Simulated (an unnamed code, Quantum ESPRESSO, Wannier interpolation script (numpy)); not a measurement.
# Berry curvature and Hall response of free-standing square Re monolayer, spacing 2.603 A, part 2 of 3

Wanted: a Wannier model of free-standing square Re monolayer, spacing 2.603 A with spin–orbit coupling, checked against the run, and its Hall response.

unnamed code; PBEsol, plane waves, spinors with spin–orbit coupling; Wannier interpolation.

So far. Step 2 (Self-consistent run): The run ends ferromagnetic, in the typed pattern.

## Step 4: Berry-phase sums

Level of this step: Wannier interpolation of PBEsol plane-wave DFT on spinors with spin-orbit coupling, norm-conserving fully relativistic potentials; rigid bands, intrinsic parts; majority spin along the axis (Wannier interpolation script (numpy)).

Now the model is summed over the zone. Several meshes show the convergence; the finer ones use the symmetry of the state to skip equivalent points.

A script picks the subspace from the projections, lowers the spread by a short descent, and takes spin and orbital operators from the orthonormalised projections. Pairs of states closer than 0.02 eV are damped in the spin and orbital sums (the key broadening serves the optics alone). Meshes are rounded to multiples of the Wannier mesh, and the results are averaged over the point group, which imposes its zeros and equalities. The tops of the windows are set anew from the energies on the Wannier mesh. The key l_leaves_out drops the listed p shells from the orbital operator. The cell holds 14.0 Å along the normal, vacuum included. Logs give S/cm of that cell; tables and results give the sheet's conductance, and components with a current or field along the normal have no meaning. The axis is that of the majority spin, which the programs print as a positive magnetization.

berry.in reads:

```
seed = w
model = projections
fermi_energy = -0.97300
temperature = 200
threads = 2
electrons = 7
moments = 0.000 -0.000 0.248
meshes = 65 65 1  135 135 1  200 200 1
reduce_mesh = true
outer_window = -7.62 36.76
frozen_window = -7.62 2.03
subspace_iterations = 15
spread_steps = 150
start = atomic
l_leaves_out = 2  # p shells of the metals
broadening = 0.1
plane = -0.5 -0.5 -0.0  1 0 0  0 1 0
plane_points = 61
node_window = 0.2
node_mesh = 14
tight_binding_limit = true
bands_file = bands.tsv
path = 0 0 0  0 0.5 0  0.5 0.5 0  0 0 0
check_window = 1.5
```

The run is started by

```sh
> python berry.py berry.in
```

The program printed:

```text
Wannier interpolation of Berry-phase quantities

 bands 116, functions 18, k-points 25 (5 5 1), neighbours 6
 states in the outer window: 100 to 107; frozen: 8 to 12
 subspace: Omega_I = 17.2106 A^2 after 15 iterations; least singular value of the projections 5.80e-02; spread descent 14 steps; share on the trial orbitals 0.9345
 total spread 28.2015 A^2
   n      centre (A)                     spread (A^2)
   1    0.0000    0.0000    7.0000     1.8645
   2    0.0000    0.0000    7.0000     1.8704
   3    0.0000    0.0000    7.0000     2.3533
   4    0.0000    0.0000    7.0000     2.3658
   5    0.0000    0.0000    7.0000     2.2081
   6    0.0000    0.0000    7.0000     2.2149
[...]
sums are averaged over 16 operations of the point group (8 with time reversal)
 Fermi level of the model for 7 electrons at 200 K: -0.8782 eV (+95 meV from the typed one)

 bands on the path within 1.5 eV of the Fermi level: miss against the run's own, r.m.s. 30.3 meV, largest 127 meV (403 levels)
 model ready after 2 s

 anomalous Hall conductivity at the Fermi level (S/cm)
   mesh            T = 0: yz          zx          xy    |  T: yz          zx          xy       seconds   points summed
   65   65    1          0.0         0.0         3.0  |         0.0         0.0         2.1       1.0      4225
  135  135    1          0.0         0.0        -6.1  |         0.0         0.0        -2.3       0.7      2625
  200  200    1          0.0         0.0        -8.3  |         0.0         0.0        -1.3       1.5      5775
 mesh 65 65 1: spin Hall z:xy x:yz y:zx     136.4      14.4      -7.0; orbital    1174.7    -387.8     -24.3; Nernst   0.000   0.000  -0.236
 mesh 135 135 1: spin Hall z:xy x:yz y:zx     135.8      11.6      -6.8; orbital    1174.4    -392.4     -23.8; Nernst   0.000   0.000  -0.181
 mesh 200 200 1: spin Hall z:xy x:yz y:zx     136.3      12.5      -6.7; orbital    1175.1    -390.8     -24.5; Nernst   0.000   0.000  -0.205
 without the off-diagonal position elements, mesh 135 135 1, at T:         0.0         0.0        -3.2
 largest part removed by the averaging on the shifted mesh 65 65 1 (noise of model and mesh): ahc 0, shc 1, ohc 16

 at the Fermi level, T = 200 K: states below 7.000, density of states 1.563 /eV a cell
 anomalous Nernst conductivity yz zx xy (A/(m K)):     0.000     0.000    -0.205
 plasma energies xx yy zz (eV):    4.432    4.432    0.000
 spin moment of the model (muB):    0.000    0.000    0.378
 orbital moment about the atoms (muB):   0.0000   0.0000  -0.0091
 spin Hall conductivity ((hbar/e) S/cm); rows current, columns field
   x         0.0        0.0        0.0
             0.0        0.0       12.5
             0.0        6.7        0.0
   y         0.0        0.0      -12.5
             0.0        0.0        0.0
            -6.7        0.0        0.0
   z         0.0      136.3        0.0
          -136.3        0.0        0.0
             0.0        0.0        0.0
 orbital (atom-centred) Hall conductivity ((hbar/e) S/cm); rows current, columns field
   x         0.0        0.0        0.0
             0.0        0.0     -390.8
             0.0       24.5        0.0
   y         0.0        0.0      390.8
             0.0        0.0        0.0
           -24.5        0.0        0.0
   z         0.0     1175.1        0.0
         -1175.1        0.0        0.0
             0.0        0.0        0.0
[...]
curvature map on 61 x 61 points: largest |Omega| x y z (A^2)        0.0        0.0       21.7

 touching points of neighbouring bands within 0.2 eV: 4 found (0 s; the search isn't exhaustive)
    k (fractional)              lower band  E-EF (eV)  Chern number
  -0.4894   0.2284   0.0000        7       0.100 line or unresolved
   0.2284  -0.4894   0.0000        7       0.100 line or unresolved
   0.4519  -0.0561   0.0000        6      -0.026 line or unresolved
  -0.0561   0.4519   0.0000        6      -0.026 line or unresolved

 done after 7 s
```

Run time: 7 s. Hardware: 2 threads of Arm Neoverse V2, shared host; peak memory 0.21 GiB; 10 s of CPU time.

Counting electrons on the dense mesh moves the Fermi energy by +95 meV from the typed one; the mesh and smearing of the self-consistent run and the miss of the model all enter. All sums of the script use the moved value.

The model follows the run's bands within 1.5 eV of the Fermi energy to 30 meV r.m.s. and 127 meV at worst, inside the 50 and 400 meV that were set as limits.

Wannier model against the run's bands. The electronic bands at the labelled points (eV, zero at the Fermi level of the self-consistent run; # counts the bands kept):

```csv
point,#3,#4,#5,#6,#7,#8,#9,#10
Γ,-4.19,-4.09,-1.88,-1.42,0.82,1.06,1.92,2.17
0.47 of the way,-2.42,-2.31,-1.36,-1.33,-0.85,-0.58,2.17,2.18
X,-3.01,-2.79,-0.15,0.38,0.70,0.81,1.54,1.62
0.53 of the way,-2.31,-2.09,-0.30,-0.20,0.23,0.24,0.64,1.13
M,-1.86,-1.64,-1.53,-1.28,1.12,1.68,6.54,6.66
0.53 of the way,-1.37,-1.34,-1.25,-1.15,-0.52,-0.18,0.38,0.52
Γ,-4.19,-4.09,-1.88,-1.42,0.82,1.06,1.92,2.17
```

The same for DFT:

```csv
point,#3,#4,#5,#6,#7,#8,#9,#10
Γ,-4.19,-4.09,-1.88,-1.42,0.82,1.06,1.92,2.17
X,-2.96,-2.74,-0.14,0.39,0.70,0.82,1.64,1.71
M,-1.86,-1.62,-1.49,-1.24,1.14,1.70,6.47,6.55
Γ,-4.19,-4.09,-1.88,-1.42,0.82,1.06,1.92,2.17
```

On the meshes from coarse to fine the Hall conductance at 200 K reads 0.008, -0.008 and -0.005 e²/h. The value is small, and the last step changes it by about 0.003.

On the meshes from coarse to fine the spin Hall component z:xy at 200 K reads 0.493, 0.491 and 0.493 (hbar/e) e²/h. The last step changes it by under 1 %, so at the Fermi energy the sum has settled for this model.

T = 200 K, mesh [200, 200, 1]. The anomalous Hall conductivity, xy by shift of the Fermi energy, zero at the neutral filling:

shift of the Fermi energy (eV), anomalous Hall conductivity, xy (e²/h) and a bar from the least value:
```
    -1.50      -0.07 #############
    -1.40      -0.16 ############
    -1.35       0.36 ###################
    -1.25       0.57 ######################
    -1.20       0.28 ##################
    -1.10      -0.07 #############
    -1.00      -0.23 ###########
    -0.95      -0.23 ###########
    -0.85      -0.31 ##########
    -0.75      -0.44 ########
    -0.70      -0.47 ########
    -0.60      -0.17 ############
    -0.55       0.02 ##############
    -0.45       0.20 #################
    -0.35       0.31 ##################
    -0.30       0.15 ################
    -0.20      -0.75 ####
    -0.10      -0.04 #############
    -0.05      -0.03 #############
     0.00      -0.01 ##############
     0.05       0.12 ################
     0.10       0.29 ##################
     0.20       0.68 #######################
     0.30       1.19 ##############################
     0.35       0.52 #####################
     0.45      -0.14 ############
     0.55      -0.48 #######
     0.60      -0.62 ######
     0.70      -0.83 ###
     0.75      -1.03 
     0.85      -0.39 #########
     0.95      -0.10 #############
     1.00       0.23 #################
     1.10       0.52 #####################
     1.20       0.15 ################
     1.25       0.09 ###############
     1.35       0.10 ###############
     1.40       0.14 ################
     1.50       0.21 #################
```

T = 200 K, mesh [200, 200, 1]. The spin Hall conductivity, z:xy by shift of the Fermi energy, zero at the neutral filling:

```csv
shift of the Fermi energy (eV),"spin Hall conductivity, z:xy ((hbar/e) e²/h)"
-1.50,-2.03
-1.35,-1.76
-1.20,-0.662
-1.05,-0.111
-0.95,0.01
-0.80,0.086
-0.65,0.07
-0.50,0.339
-0.35,0.721
-0.20,1.22
-0.05,0.559
0.00,0.493
0.05,0.428
0.20,0.216
0.35,0.331
0.50,0.299
0.65,0.682
0.80,1.31
0.95,1.50
1.05,1.11
1.20,0.352
1.35,0.017
1.50,-0.133
```

Sign(Ω) log10(1 + |Ω|/Å²), Ω along z of the filled states over k along [1.0, 0.0, 0.0] and k along [0.0, 1.0, 0.0].

Ten even steps from '_' (-0.90) to '@' (0.94), each cell a mean:
```
============++@@========--##****##--========@@++============
============++%%----======++++++++======----%%++============
==============--..--==++++========++++==--..--==============
==========--::__::--==++++++++++++++++==--::__::--==========
======--::....__%%%%**++++++++++++++++**%%%%__....::--======
%%%%**==..__::##@@##++++++========++++++##@@##::__..==**%%%%
====::..::##@@@@%%##++++============++++##%%@@@@##::..::====
==========++******++++++============++++++******++==========
======++++++++++++++++++============++++++++++++++++++======
++++==++++++==============++++++++==============++++++==++++
****++--==++++============++====++============++++==--++****
****++--==++++============++====++============++++==--++****
++++==++++++==============++++++++==============++++++==++++
======++++++++++++++++++============++++++++++++++++++======
==========++******++++++============++++++******++==========
====::..::##@@@@%%##++++============++++##%%@@@@##::..::====
%%%%**==..__::##@@##++++++========++++++##@@##::__..==**%%%%
======--::....__%%%%**++++++++++++++++**%%%%__....::--======
==========--::__::--==++++++++++++++++==--::__::--==========
==============--..--==++++========++++==--..--==============
============++%%----======++++++++======----%%++============
============++@@========--##****##--========@@++============
```
Columns: k along [1.0, 0.0, 0.0] from -0.5 to 0.5; rows upwards: k along [0.0, 1.0, 0.0] from -0.5 to 0.5.

## Step 5: A second gauge

The Hall conductivity doesn't hang on the choice of functions if both span the same states, so a second set is a check.

berry.in reads:

```
seed = w
model = tb_file
fermi_energy = -0.97300
temperature = 200
threads = 2
electrons = 7
moments = 0.000 -0.000 0.248
meshes = 65 65 1  135 135 1
all_quantities = false
reduce_mesh = true
bands_file = bands.tsv
path = 0 0 0  0 0.5 0  0.5 0.5 0  0 0 0
check_window = 1.5
```

The run is started by

```sh
> python berry.py berry.in
```

The program printed:

```text
Wannier interpolation of Berry-phase quantities

 model read from w_tb: 18 functions, 25 lattice vectors, mesh 5 5 1
 total spread 21.6299 A^2
   n      centre (A)                     spread (A^2)
   1    0.4322   -0.2520    6.3131     1.2836
   2    0.4418   -0.2548    6.3256     1.2813
   3   -0.2549    0.4417    7.6745     1.2815
   4   -0.2517    0.4324    7.6867     1.2835
   5    0.0181   -0.0541    6.9998     0.9885
   6    0.0183   -0.0549    7.0003     0.9901
[...]
sums are averaged over 16 operations of the point group (8 with time reversal)
 Fermi level of the model for 7 electrons at 200 K: -0.8672 eV (+106 meV from the typed one)

 bands on the path within 1.5 eV of the Fermi level: miss against the run's own, r.m.s. 22.2 meV, largest 89 meV (399 levels)
 model ready after 0 s

 anomalous Hall conductivity at the Fermi level (S/cm)
   mesh            T = 0: yz          zx          xy    |  T: yz          zx          xy       seconds   points summed
   65   65    1          0.0         0.0        20.5  |         0.0         0.0        21.9       0.4      4225
  135  135    1          0.0         0.0        19.6  |         0.0         0.0        21.3       0.3      2625
 largest part removed by the averaging on the shifted mesh 65 65 1 (noise of model and mesh): ahc 0

 at the Fermi level, T = 200 K: states below 6.994, density of states 1.602 /eV a cell
 anomalous Nernst conductivity yz zx xy (A/(m K)):     0.000     0.000    -0.486

[...]
done after 1 s
```

It took 1.2 s on 2 threads; peak memory 0.08 GiB.

Read from the output:

| Item | Value |
| --- | --- |
| miss along the path near the Fermi energy, r.m.s. | 0.02221 eV |
| total spread | 21.63 Å² |

On the same mesh the Hall value goes from -0.00815 to 0.0771 e²/h, so this choice matters. The Nernst value goes from -0.25 to -0.68 nA/K.

## Step 6: A variant

This run tests a mistake that is easy to make.

berry.in reads:

```
seed = w
model = projections
fermi_energy = -0.97300
temperature = 200
threads = 2
electrons = 7
moments = 0.000 -0.000 0.248
meshes = 65 65 1  135 135 1
reduce_mesh = true
subspace_iterations = 15
spread_steps = 150
start = atomic
l_leaves_out = 2  # p shells of the metals
broadening = 0.1
outer_window = -7.62 0.03
frozen_window = -7.62 -0.97
bands_file = bands.tsv
path = 0 0 0  0 0.5 0  0.5 0.5 0  0 0 0
check_window = 1.5
```

The run is started by

```sh
> python berry.py berry.in
```

The program printed:

```text
Wannier interpolation of Berry-phase quantities

 bands 116, functions 18, k-points 25 (5 5 1), neighbours 6
 states in the outer window: 7 to 10; frozen: 5 to 8
 Error: fewer states in the outer window than functions at some k-point
```

Elapsed: 0.84 s, on 2 threads; peak memory 0.2 GiB.

The run ended with an error.

The program's message: “Error: fewer states in the outer window than functions at some k-point”

The change that led to it: outer_window = "-7.62 0.03" and frozen_window = "-7.62 -0.97".

The subspace is picked from the outer window, which must hold at least as many states as functions at every k-point. Its top has to go up.

[end of part 2 of 3]

[Logs and program files are shortened in this print: banners, set-up blocks, solver, clock and traceback lines can be left out without a mark of their own.]

[Logs are printed without paths, hosts, clocks, repeated set-up lines and the standing remarks that a program may print on its own settings, such as how far it seeks lower states.]

[Hosts, paths, dates, database ids (printed as entryN), source tags and the programs' standing remarks are cut or masked in the printed files.]

[Where a cell is said to come from a database of computed structures, the database is the Materials Project.]

[Lattice constants of own cells that a recipe calls measured were typed without a cited source.]

[This study's Quantum ESPRESSO runs used version 7.5.]
